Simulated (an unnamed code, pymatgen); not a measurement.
# Powder patterns of Cr2Cu with pymatgen

Wanted: positions, intensities and indices of the lines of Cr2Cu. A made-up structure: cell and coordinates come from a PBE relaxation of a made-up starting structure.

Library: pymatgen 2026.9.24; kinematic powder X-ray diffraction, neutral independent atoms without anomalous dispersion, Lorentz-polarisation factor of an unpolarised beam without monochromator. For the neutron runs: kinematic powder neutron diffraction, constant wavelength, bound coherent scattering lengths of natural elements, Lorentz factor 1/(sin² θ cos θ), nuclear scattering alone.

## Run 1: Cu Kα (mean) X-rays, λ = 1.54184 Å

Contents of sample.cif:

```cif
data_sample
_cell_length_a 2.49046
_cell_length_b 2.49046
_cell_length_c 6.62611
_cell_angle_alpha 90.0000
_cell_angle_beta 90.0000
_cell_angle_gamma 120.0000
_space_group_name_H-M_alt 'P-3m1'
_space_group_IT_number 164
loop_
_space_group_symop_operation_xyz
  'x,y,z'
  '-x,-y,-z'
  '-y,x-y,z'
  'y,-x+y,-z'
  '-x+y,-x,z'
  'x-y,x,-z'
  'y,x,-z'
  '-y,-x,z'
  'x-y,-y,-z'
  '-x+y,y,z'
  '-x,-x+y,-z'
  'x,x-y,z'
loop_
_atom_site_label
_atom_site_type_symbol
_atom_site_fract_x
_atom_site_fract_y
_atom_site_fract_z
_atom_site_occupancy
  Cu1 Cu 0.000000 0.000000 0.000000 1
  Cr1 Cr 0.666667 0.333333 0.33355 1
```

File run.py:

```python
from pymatgen.analysis.diffraction.xrd import XRDCalculator
from pymatgen.core import Structure

s = Structure.from_file("sample.cif")
print(s.composition.formula, "|", len(s), "sites | density %.3f g/cm^3" % s.density)
calc = XRDCalculator(wavelength="CuKa", debye_waller_factors={"Cu": 0.98, "Cr": 0.99})
pat = calc.get_pattern(s, two_theta_range=(10, 80))
from math import pi
print("  2theta        Q        d        I  hkl")
for tt, d, i, hkls in zip(pat.x, pat.d_hkls, pat.y, pat.hkls):
    if i >= 1:
        print(f"{tt:8.3f} {2 * pi / d:8.4f} {d:8.4f} {i:8.2f}  " + " ".join("(" + " ".join(map(str, h["hkl"])) + ")x%d" % h["multiplicity"] for h in hkls))
```

```console
$ python run.py
```

```text
Cr2 Cu1 | 3 sites | density 7.817 g/cm^3
  2theta        Q        d        I  hkl
  13.363   0.9482   6.6261     4.00  (0 0 0 1)x2
  26.911   1.8965   3.3131     1.01  (0 0 0 2)x2
  40.857   2.8447   2.2087    42.70  (0 0 0 3)x2
  41.886   2.9132   2.1568     1.00  (1 0 -1 0)x6
  44.159   3.0636   2.0509   100.00  (1 0 -1 1)x12
  50.492   3.4761   1.8075    62.90  (1 0 -1 2)x12
  71.861   4.7826   1.3138    17.10  (1 0 -1 4)x12
  76.501   5.0458   1.2452    13.49  (2 -1 -1 0)x6
```

Run time: 1.1 s on 4 threads of Intel(R) Xeon(R) Platinum 8375C CPU @ 2.90GHz (Ice Lake) (shared host), peak memory 0.17 GiB.

8 lines are printed; the strongest is 101 at 44.16° (d = 2.051 Å).

## Run 2: neutrons of λ = 1.5402 Å

Contents of run.py:

```python
from pymatgen.analysis.diffraction.neutron import NDCalculator
from pymatgen.io.cif import CifParser

s = CifParser("sample.cif", occupancy_tolerance=1.01).parse_structures(primitive=False)[0]
print(s.composition.formula, "|", len(s), "sites | density %.3f g/cm^3" % s.density)
calc = NDCalculator(wavelength=1.5402, debye_waller_factors={"Cu": 0.48, "Cr": 0.76})
pat = calc.get_pattern(s, two_theta_range=(10, 125))
print("2theta      d       I   hkl x multiplicity")
for tt, d, i, hkls in zip(pat.x, pat.d_hkls, pat.y, pat.hkls):
    if i >= 0.1:
        print("%7.3f %7.4f %7.2f  " % (tt, d, i) + " ".join("(" + " ".join(map(str, h["hkl"])) + ")x%d" % h["multiplicity"] for h in hkls))
```

```console
$ python run.py
```

```text
Cr2 Cu1 | 3 sites | density 7.817 g/cm^3
2theta      d       I   hkl x multiplicity
 13.348  6.6261   23.89  (0 0 0 1)x2
 26.882  3.3131    6.13  (0 0 0 2)x2
 40.812  2.2087   35.82  (0 0 0 3)x2
 41.839  2.1568    7.93  (1 0 -1 0)x6
 44.110  2.0509  100.00  (1 0 -1 1)x12
 50.434  1.8075   77.93  (1 0 -1 2)x12
 55.406  1.6565    1.59  (0 0 0 4)x2
 59.875  1.5431    8.53  (1 0 -1 3)x12
 71.057  1.3252    1.12  (0 0 0 5)x2
 71.773  1.3138   42.51  (1 0 -1 4)x12
 76.405  1.2452   35.60  (2 -1 -1 0)x6
 77.992  1.2238    5.78  (2 -1 -1 1)x12
 82.704  1.1656    5.45  (2 -1 -1 2)x12
 86.007  1.1291   32.67  (1 0 -1 5)x12
 88.427  1.1044    9.70  (0 0 0 6)x2
 90.463  1.0847   56.62  (2 -1 -1 3)x12
 91.141  1.0784    2.44  (2 0 -2 0)x6
 92.690  1.0644   29.94  (2 0 -2 1)x12
 97.353  1.0254   28.46  (2 0 -2 2)x12
101.372  0.9954    4.44  (2 -1 -1 4)x12
103.151  0.9830    4.47  (1 0 -1 6)x12
105.251  0.9691    4.43  (2 0 -2 3)x12
108.889  0.9466    0.71  (0 0 0 7)x2
116.124  0.9075    4.45  (2 -1 -1 5)x12
116.882  0.9038   25.80  (2 0 -2 4)x12
```

It took 1.1 s on 4 threads of Intel(R) Xeon(R) Platinum 8375C CPU @ 2.90GHz (Ice Lake), on a shared host, peak memory 0.17 GiB.

25 lines are printed; the strongest is 101 at 44.11° (d = 2.051 Å).

## Run 3: Fe Kα (mean) X-rays, λ = 1.93735 Å

Contents of run.py:

```python
from pymatgen.analysis.diffraction.xrd import XRDCalculator
from pymatgen.core import Lattice, Structure

s = Structure.from_spacegroup(
    "P-3m1", Lattice.hexagonal(2.49046, 6.62611),
    ["Cu", "Cr"],
    [[0, 0, 0],
     [2/3, 1/3, 0.33355]], tol=1e-3)
print(s.composition.formula, "|", len(s), "sites | density %.3f g/cm^3" % s.density)
calc = XRDCalculator(wavelength="FeKa", debye_waller_factors={"Cu": 0.6, "Cr": 0.61})
pat = calc.get_pattern(s, two_theta_range=(5, 150))
print("2theta      d       I   hkl x multiplicity")
for tt, d, i, hkls in zip(pat.x, pat.d_hkls, pat.y, pat.hkls):
    if i >= 0.1:
        print("%7.3f %7.4f %7.2f  " % (tt, d, i) + " ".join("(" + " ".join(map(str, h["hkl"])) + ")x%d" % h["multiplicity"] for h in hkls))
```

```console
$ python run.py
```

```text
Cr2 Cu1 | 3 sites | density 7.817 g/cm^3
2theta      d       I   hkl x multiplicity
 16.812  6.6261    4.19  (0 0 0 1)x2
 34.001  3.3131    1.04  (0 0 0 2)x2
 52.026  2.2087   42.78  (0 0 0 3)x2
 53.375  2.1568    1.01  (1 0 -1 0)x6
 56.370  2.0509  100.00  (1 0 -1 1)x12
 64.811  1.8075   63.28  (1 0 -1 2)x12
 71.572  1.6565    0.14  (0 0 0 4)x2
 77.767  1.5431    0.71  (1 0 -1 3)x12
 95.010  1.3138   22.15  (1 0 -1 4)x12
102.139  1.2452   19.89  (2 -1 -1 0)x6
104.657  1.2238    0.41  (2 -1 -1 1)x12
112.412  1.1656    0.42  (2 -1 -1 2)x12
118.165  1.1291   19.46  (1 0 -1 5)x12
122.599  1.1044    6.61  (0 0 0 6)x2
126.511  1.0847   41.19  (2 -1 -1 3)x12
127.858  1.0784    0.23  (2 0 -2 0)x6
131.030  1.0644   22.05  (2 0 -2 1)x12
141.692  1.0254   26.76  (2 0 -2 2)x12
```

It took 1.1 s on 4 threads of Intel(R) Xeon(R) Platinum 8375C CPU @ 2.90GHz (Ice Lake) (shared host), peak memory 0.18 GiB.

18 lines are printed; the strongest is 101 at 56.37° (d = 2.051 Å).

**Reading.** The cell of run 1 is trigonal, P-3m1. In the true structure no condition holds for general hkl: the lattice is primitive. The space group sets no further condition on zones or rows. Absences alone leave P3, P-3, P312, P321, P3m1, P31m, P-31m, P-3m1, P6, P-6, P6/m, P622, P6mm, P-6m2, P-62m and P6/mmm; intensities must choose among them. pymatgen writes hexagonal indices with four numbers and prints one member of each family of equal d, which need not be the member that the centring allows; its multiplicities count absent members too.

[Logs are printed without paths, hosts, clocks, repeated set-up lines and the standing remarks that a program may print on its own settings, such as how far it seeks lower states.]

[A formula made up here can match a known compound.]
